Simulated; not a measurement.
# Electron–phonon scattering in CoPd in the L11 ordering, part 2 of 5

Each step names its level of theory.

So far. Step 2 (Relaxation): The largest force is now zero by symmetry and the largest stress component 0.0028 GPa.

The structure was built from a prototype and need not be the compound's stable phase.

## Step 3: Relaxing tightly for phonons

Level of this step: DFT PBEsol, scalar-relativistic, plane waves, PAW.

No force is left; the cell is relaxed once more with another smearing and tight thresholds.

input.yaml

```yaml
crystal:
  lattice:
    - [3.6854633195, 1.8172497892, 1.8172497892]
    - [1.8172497892, 3.6854633195, 1.8172497892]
    - [1.8172497892, 1.8172497892, 3.6854633195]
  atoms:
    - { symbol: Co, position: [0.0, 0.0, 0.0], spin: 2.13 }
    - { symbol: Pd, position: [0.5, 0.5, 0.5], spin: 0.38 }
kpoints:
  mp_grid: { grid: [15, 15, 15] }
hamiltonian:
  xc: pbesol
scf:
  occupations: { method: gaussian, width: 0.15 }
output:
  forces: true
  stress: true
  eigenvalues: true
  populations: true
  write_density: true
  write_potential: true
  elf: true
  volumetric_format: npy
magnetization:
  spin_polarized: true
relax:
  adjacent_minimum: "off"
  f_tol: 0.001
  max_steps: 60
  cell: { stress_tol: 0.01 }
```

On the command line:

```
dft run input.yaml --threads 4 --pin off --max-ram 8192MiB --backend cpu --events-out ev --progress --plain --runs-dir out
```

Numbers of over 12 decimals in the logs are rounded to 6 here.

The program printed:

```text
[the first part of the log is left out]
  E_ewald      = -5449.844655
  E_core_change = 0.490943  (= ΣΔE_core)
  E_smearing   = -0.025163  (= −TS)
  E_closure    = -0.000000  (closes the sum)
  Σ components = -11999.424673   (vs F -11999.424673, Δ=0.00e0)
[...]
--- Stress (GPa, compression-positive) ---
        0.002869      -0.000840      -0.000840
       -0.000840       0.002869      -0.000840
       -0.000840      -0.000840       0.002869
  P = ⅓ Tr σ = 0.0029 GPa (0.029 kbar)
--- Band table (eV; the first three rows and the last of 688) ---
[...]
--- Relaxed structure (3 steps of the walk, 3 accepted, 1 SCFs on fresh bases) ---
[...]
cell:  # Å, volume = 25.5523 Å³
    - [3.686149, 1.818092, 1.818092]
    - [1.818092, 3.686149, 1.818092]
    - [1.818092, 1.818092, 3.686149]
  atoms:
    - { symbol: Co, position: [0, 0, 0] }
    - { symbol: Pd, position: [0.500000, 0.500000, 0.500000] }
--- Löwdin populations: 2 sites ---
  site symbol       q [e]    m [muB]
     0     Co     16.9384     1.9178
     1     Pd     17.3097     0.3555
  spilling = 0.021482 (of n_electrons = 35.000000)
```

Wall time 39 s (4 threads of Arm Neoverse V1, shared host); peak memory 0.62 GiB; 2.5 min of CPU time.

Little changed from the start: no atom moved by 0.005 Å and no cell edge by 0.1 %.

This step gave:

```
magnetization          : 2.184 μB
absolute magnetization : 2.371 μB
site moments           : 1.934, 0.3345 μB
pressure               : 0.002869 GPa
volume per atom        : 12.78 Å³
```

Spin density in the ac plane of the conventional cell at fractional y = 0.000, with atoms of Co and Pd within 0.2 Å of it.

Ten even steps from '0' (0.0 e/Å³) to '9' (5.5 e/Å³), each cell a mean:
```
5420000000000024
0000000000000000
0000000000000000
0000000000000000
0000000000000000
0000000000000000
0000000000000000
0000000000000000
0000000000000000
0000000000000000
0000000000000000
0000000000000000
0000000000000000
0000000000000000
0000000000000000
0000000000000000
0000000000000000
0000000000000000
0000000000000000
0000000000000000
0000000000000000
0000000000000000
0000000000000000
9731000000000137
```
Columns run along a (2.6 Å), rows up along c (12.7 Å), edges of the conventional cell, whose origin can differ from the input's. Atoms in or near the plane, at fractional coordinates: Co at (0.00, 0.00), Pd at (0.00, 0.50).

Electrostatic potential energy in the ac plane of the conventional cell at fractional y = 0.000, with atoms of Co and Pd within 0.2 Å of it. With pseudopotentials it is smooth inside the atoms' cores, unlike the true potential.

Ten even steps from '0' (-41 eV) to '9' (22 eV), each cell a mean:
```
0013579999975310
6778999999999877
9999998888899999
9999876555678999
9999877666778999
9999999989999999
9999999888999999
9999887666789999
9999987767789999
9999999999999999
4456789999987654
0001368999863100
0012478999874210
6677899999998776
9999999888999999
9999887666788999
9999987767789999
9999999999999999
9999998888899999
9999876555678999
9999877666778999
9999999999999999
4456899999998654
0002478999874200
```
Columns run along a (2.6 Å; values clipped at the 3rd and 97th percentile), rows up along c (12.7 Å), edges of the conventional cell, whose origin can differ from the input's. Atoms in or near the plane, at fractional coordinates: Co at (0.00, 0.00), Pd at (0.00, 0.50).

Valence density in the ac plane of the conventional cell at fractional y = 0.000, with atoms of Co and Pd within 0.2 Å of it. It is the smooth field of the valence electrons, not physical close to the nuclei.

Ten steps, logarithmic in the rise over the least value, from '0' (0 e/Å³) to '9' (39 e/Å³), each cell a mean:
```
8865310000013568
2211000000000112
0000011111110000
0001123333321100
0000122333221000
0000001111100000
0000000111000000
0000011222110000
0000011222110000
1000000000000000
5443210000012344
7776431101134677
7765421000124567
3322110000011223
0000000000000000
0000011222110000
0000011222110000
0000000000000000
0000011111110000
0001123333321100
0001122333221100
0000000111000000
4432100000001234
9975321000123579
```
Columns run along a (2.6 Å), rows up along c (12.7 Å), edges of the conventional cell, whose origin can differ from the input's. Atoms in or near the plane, at fractional coordinates: Co at (0.00, 0.00), Pd at (0.00, 0.50).

The largest force is now zero by symmetry and the largest stress component 0.0029 GPa, small enough for phonons.

## Step 4: Phonons by linear response: q 2×2×2, k 8×8×8

Couplings are defined for a stable lattice alone, so phonons come first.

input.yaml

```yaml
crystal:
  lattice:
    - [3.6861485029, 1.8180915916, 1.8180915916]
    - [1.8180915916, 3.6861485029, 1.8180915916]
    - [1.8180915916, 1.8180915916, 3.6861485029]
  atoms:
    - { symbol: Co, position: [0.0, 0.0, 0.0], spin: 2.13 }
    - { symbol: Pd, position: [0.5, 0.5, 0.5], spin: 0.37 }
kpoints:
  mp_grid: { grid: [8, 8, 8] }
hamiltonian:
  xc: pbesol
scf:
  occupations: { method: gaussian, width: 0.15 }
output:
  eigenvalues: true
  populations: true
magnetization:
  spin_polarized: true
phonons:
  method: dfpt
  qmesh: [2, 2, 2]
  temperatures: { t_max: 1000, t_step: 50 }
  qpath:
    path:
      - [[0.0, 0.0, 0.0], [0.5, 0.5, 0.5], [0.81163831, 0.18836169, 0.5]]
      - [[0.5, -0.18836169, 0.18836169], [0.5, 0.0, 0.0], [0.0, 0.0, 0.0], [0.34418085, -0.34418085, 0.0]]
      - [[0.65581915, 0.0, 0.34418085], [0.5, 0.0, 0.5], [0.0, 0.0, 0.0]]
    npoints: 10
```

The program printed:

```text
[...]
Crystal: 2 atoms, lattice volume = 25.552 Å³
Basis set: ecut = 420 eV, 513 PW (Γ), exchange–correlation on 64×64×64 points (8 copies of the dense FFT grid, shifted against one another)
Bands: 23, of which v1, the nominal top of the filled ones, is band 18 counted from 1 (17 counted from 0)
Symmetry: 12 space group operations
[...]
k-points: 65 of 512
[...]
Starting moments: Σ|m| = 2.5 μB on 2 of 2 sites
[...]
SCF 1 converged in 14 iterations: F = -11999.432301 eV  dr2 = 1.94e-8
[...]
a single point of the input's cell can leave the moments in the input for a lower state (scf.lower_state_search): this run first made a single point of its cell. This run's own SCFs start from the density of the state that the single point found, with the moments in the input. The single point stayed on the moments in the input.
[...]
Stability of the state it starts from, as read at its close in the collinear treatment: not read negative (Ritz values of 1 − χ₀K, real part plus size of imaginary part, from 0.67 to 0.82, by its mixing steps under the symmetry group of the SCF that read it); its run was given moments
[...]
SCF iter   1: F=—  HF=-11999.432300 eV  |F-HF|=—  |Δ(HF+E_count)|=         —  Δρ=1.14e-6 (↑1.06e-6 ↓1.14e-6)  dr2=3.71e-10  dr2_m=1.41e-10  M=2.254 μB ∫|m|=2.425 μB  β_m=0.65  ethr=1.98e-8  ⟨swp⟩=3.5  Hψ=20639  notcnv=0
eigensolver tolerance schedule: the retry pair's looser diagonalisation over-reported the residual by 18633.43 of it (diagonalisation noise at 0.13 of the residual, at the tolerance the schedule requests for it); recorded, not acted on — ethr = c·dr2/N_el stays at c = 1.0e-1
[...]
SCF iter   2: F=—  HF=-11999.432301 eV  |F-HF|=—  |Δ(HF+E_count)|=   1.32e-6  Δρ=8.10e-7 (↑8.10e-7 ↓7.02e-7)  dr2=2.75e-10  dr2_m=3.75e-11  M=2.254 μB ∫|m|=2.425 μB  β_m=0.43  ethr=1.06e-12  ⟨swp⟩=3.0  Hψ=6728  notcnv=0
[...]
SCF iter   8: F=-11999.432301 eV  HF=-11999.432301 eV  |F-HF|=3.64e-12  |Δ(HF+E_count)|=  1.82e-12  Δρ=5.45e-8 (↑4.47e-8 ↓5.45e-8)  dr2=2.57e-12  dr2_m=1.24e-14  M=2.254 μB ∫|m|=2.425 μB  ethr=1.00e-12  ⟨swp⟩=3.7  Hψ=10434  notcnv=0
SCF 2 converged in 8 iterations: F = -11999.432301 eV  dr2 = 2.57e-12
[...]
SCF iter   6: F=-11999.432301 eV  HF=-11999.432301 eV  |F-HF|=3.64e-12  |Δ(HF+E_count)|=  1.82e-12  Δρ=1.04e-7 (↑9.05e-8 ↓1.04e-7)  dr2=6.25e-12  dr2_m=4.99e-13  M=2.254 μB ∫|m|=2.425 μB  ethr=1.00e-12  ⟨swp⟩=2.0  Hψ=5110  notcnv=0
SCF 3 converged in 6 iterations: F = -11999.432301 eV  dr2 = 6.25e-12
phonons: the bands overlap, so this run is a metal and interpolates without the dipole-dipole term. If the crystal is really an insulator or semiconductor, its LO-TO splitting is missing
NSCF: frozen V_eff on 65 k-points
WARN: eigensolver did not converge (σ=↑ k=47): 1 band(s) unlocked after 20 sweeps at ethr=1.07e-12 eV (storage-precision floor; scheduled 1.00e-12 eV) (lowest unlocked band 22, counted from 0; max residual 1.75e-6 eV among the unlocked bands, 1.75e-6 eV over every band; other slots of this pass that fall short are told together in one closing line; warning suppressed until the next SCF loop or pass starts)
WARN: eigensolver did not converge in 2 slots of this pass, the one above among them; of largest residual over every band (σ=↓ k=47): 1 band(s) unlocked (lowest unlocked band 22, counted from 0; max residual 3.75e-6 eV among the unlocked bands, 3.75e-6 eV over every band); of lowest unlocked band (σ=↑ k=47): band 22
[...]
DFPT response loops at q = (0, 0, 0) (fractional): preconditioner auto → Kerker (q_TF=auto, 2.875 Å⁻¹) (partly filled bands, converged f_vac=0.000); β = 1.00, the filter's whole step (`scf.mixing.beta` (0.30) is not read by the response loops under this deck's `scf.mixing.preconditioner`; to damp them name `kerker` or `kerker_dos`, under which they read `scf.mixing.beta`, and type it under 1.00, their step now; both keys bind the ground state too); Broyden in place of MSR1
[...]
SCF converged after 8 iterations
Magnetization: 2.2536 μB (18.6268 up, 16.3732 down)
Absolute magnetization: 2.4247 μB (∫|ρ↑−ρ↓|, with the PAW one-centre terms)
[...]
Per-site moments (μB) at R_I (Å): [(1.961682, 1.075231), (0.369117, 1.075231)]
Free energy (F): -11999.432301 eV
[...]
Internal energy: -11999.412705 eV  (E = F + TS)
E sigma→0 (E₀):  -11999.422503 eV
Entropy (-TS):   -0.019596 eV (-9.798 meV/atom)
Fermi energy:    19.582442 eV
[...]
--- Band table (eV; the first three rows and the last of 130) ---
  k-point 0 ↑: bands = [... 14 lower, 16.6535, 17.7971, 17.7971, 18.8378, 18.8378, 19.7717, 26.2613, 36.6830, ... 1 higher]
  k-point 1 ↑: bands = [... 14 lower, 16.7767, 17.4990, 17.6588, 17.8663, 18.7162, 21.5865, 26.4431, 36.1845, ... 1 higher]
  k-point 2 ↑: bands = [... 14 lower, 16.9133, 17.2936, 17.6968, 18.1741, 18.4438, 23.6954, 27.3439, 31.7109, ... 1 higher]
  k-point 64 ↓: bands = [... 14 lower, 18.2904, 18.2904, 18.9256, 18.9256, 19.8399, 19.8399, 33.4034, 35.5996, ... 1 higher]
--- Phonons (Γ-DFPT): 2 representative perturbations + reference (Σ response iterations 6) ---
  ASR residual: 1.022e-4 → 0.000e0 eV/Å²; symmetrization residual: 6.785e-6 eV/Å²
  ASR residual per site (eV/Å²): 3.90e-5 1.02e-4
  Γ frequencies (cm⁻¹): 0.00 0.00 0.00 121.02 121.02 248.51
--- Phonons (arbitrary-q DFPT): 4 irreducible q on the 2×2×2 mesh ---
  q = [0.0000, 0.0000, 0.0000] (star 1, of the zone-centre solve; hermiticity 3.21e-6, symmetrization 4.83e-13): -0.00 -0.00 -0.00 121.02 121.02 248.51
  q = [0.0000, 0.0000, -0.5000] (star 3, 4 solved perturbations in 820 linear systems a pass and spin channel, the states on 260 of 512 k-point pairs; hermiticity 2.31e-7, symmetrization 4.40e-13): 118.84 139.41 151.62 163.82 245.36 276.90
[...]
q = [-0.5000, -0.5000, -0.5000] (star 1, 2 solved perturbations on 150 of 512 k-point pairs; hermiticity 1.09e-12, symmetrization 8.89e-13): 79.19 79.19 120.96 120.96 167.39 245.65
  sum rule: each row above includes the acoustic sum rule's correction from the zone centre's row sums; it moved no ω² by more than (0.51 cm⁻¹)²
  mesh force constants: q→R imaginary residual 1.09e-17; ASR residual 1.022e-4 → 0.000e0 eV/Å²; symmetrization residual 7.105e-15 eV/Å²
  interpolated dispersion: 73 rows × 6 modes
  density of states and harmonic sums: on the 28×28×28 q-mesh, interpolated from the force constants of a 2×2×2 supercell (no non-analytic term)
  largest difference from the sums on the solved wave vectors: F 5.64e-2 eV, S 8.87e-5 and C_V 3.23e-5 eV/K
  zero-point energy: 0.061002 eV/cell   skipped modes (ω ≤ 0): 3   left out of the sums: 2.28e-5 of the cell's modes: C_V's classical limit lies that fraction below 3 k_B per atom; for a crystal, a wire or a layer, F and S can be off by more, and a phonons.interpolated_qmesh denser along its periods is the remedy for the sampling
--- Löwdin populations: 2 sites ---
  site symbol       q [e]    m [muB]
     0     Co     16.9408     1.9526
     1     Pd     17.3047     0.3874
  spilling = 0.021556 (of n_electrons = 35.000000)
```

Wall time 2 min (4 threads); peak memory 1.2 GiB.

The column dr2 measures how far the density is from self-consistency, as an energy; F and HF (Harris–Foulkes) agree once it is small.

This step gave:

```yaml
magnetization: 2.254 μB
absolute_magnetization: 2.425 μB
site_moments: 1.962, 0.3691 μB
zero_point_energy: 0.06100 eV/cell
share_of_imaginary_modes_in_the_plain_interpolation_between_solved_wavevectors: 0
highest_frequency_solved_or_plainly_interpolated: 283.3 cm⁻¹
debye_temperature_second_moment: 325 K
```

Solved on the 2×2×2 mesh alone; all other wavevectors are interpolated. The phonon branches at the labelled points (cm⁻¹):

| point | branch 1 | branch 2 | branch 3 | branch 4 | branch 5 | branch 6 |
| --- | --- | --- | --- | --- | --- | --- |
| Γ | 0 | 0 | 0 | 121 | 121 | 248 |
| halfway | 55 | 55 | 115 | 122 | 122 | 249 |
| T | 79 | 79 | 121 | 121 | 167 | 246 |
| halfway | 92 | 114 | 142 | 180 | 196 | 242 |
| H2 | 85 | 122 | 175 | 213 | 230 | 260 |
| jump to H0 | 85 | 122 | 175 | 213 | 230 | 260 |
| halfway | 104 | 133 | 163 | 195 | 243 | 264 |
| L | 119 | 139 | 152 | 164 | 245 | 277 |
| halfway | 94 | 107 | 117 | 138 | 204 | 247 |
| Γ | 0 | 0 | 0 | 121 | 121 | 248 |
| halfway | 85 | 123 | 124 | 157 | 220 | 245 |
| S0 | 86 | 123 | 174 | 213 | 235 | 257 |
| jump to S2 | 86 | 123 | 174 | 213 | 235 | 257 |
| halfway | 71 | 105 | 177 | 192 | 211 | 276 |
| F | 61 | 91 | 169 | 176 | 211 | 283 |
| halfway | 77 | 79 | 143 | 145 | 199 | 244 |
| Γ | 0 | 0 | 0 | 121 | 121 | 248 |

The phonon branches as a text plot (rows in cm⁻¹; labels by their first letter):

```
    277 |                   ***                     ******
    266 |            **    *   *                  **
    254 |***       **  ****     *    *****    ****        *    **
    242 |   *******     *************     ********         ****
    230 |              *         *                *
    218 |             ***                   *     *      ***
    207 |          ****  **       *             ** ******
    195 |         * *                      *  **    *       *
    183 |         **       *       *                 *
    171 |     ****  ******* **               *   *********   *
    159 |    *     *       ** **          * *   *        ***
    148 |   *   * *          *****  *      *  **           ** *
    136 |                 ******* ** *   **  ****            ***
    124 |*********    ****    *  *  ******  **   **          * **
    112 |  *   *******     *** ** **       *       *          *
    100 |       **       **      *        **        **
     89 |     **  ***  **         ***       *******   ******
     77 | *  **      **            *     ***       **     **** *
     65 |   *                       **    *          *****   **
     53 |  *                             *                    **
     41 |                            ** **                     **
     30 |**                           * *                       *
     18 |*                            * *                       *
      6 |                              *
         Γ   T        H|H    L         Γ         S|S   F        Γ
```

Lowest modes at the softest wavevector of the mesh. The modes at q = (0.500, 0.000, 0.500) (shares of kinetic energy by element, %):

| mode | frequency (cm⁻¹) | Co % | Pd % |
| --- | --- | --- | --- |
| 1 | 61.3 | 50 | 50 |
| 2 | 91.2 | 85 | 15 |
| 3 | 169.1 | 15 | 85 |
| 4 | 175.8 | 67 | 33 |
| 5 | 210.9 | 72 | 28 |
| 6 | 283.3 | 11 | 89 |

Displacements in mode 1 (61.3 cm⁻¹), the largest set to 1, in the home cell:
```
Co1 -0.26  1.00 -0.26
Pd2 -0.47 -0.46 -0.47
```

Displacements in mode 3 (169.1 cm⁻¹), the largest set to 1, in the home cell:
```
Co1 -0.56  0.00  0.56
Pd2 -1.00  0.00  1.00
```

Among the solved wavevectors the lowest mode, translations apart, is 61.3 cm⁻¹, so these are real on this k mesh.

[end of part 2 of 5]

[Logs are printed without paths, hosts, clocks, repeated set-up lines and the standing remarks that a program may print on its own settings, such as how far it seeks lower states.]

[Hosts, paths, dates, database ids (printed as entryN), source tags and the programs' standing remarks are cut or masked in the printed files.]
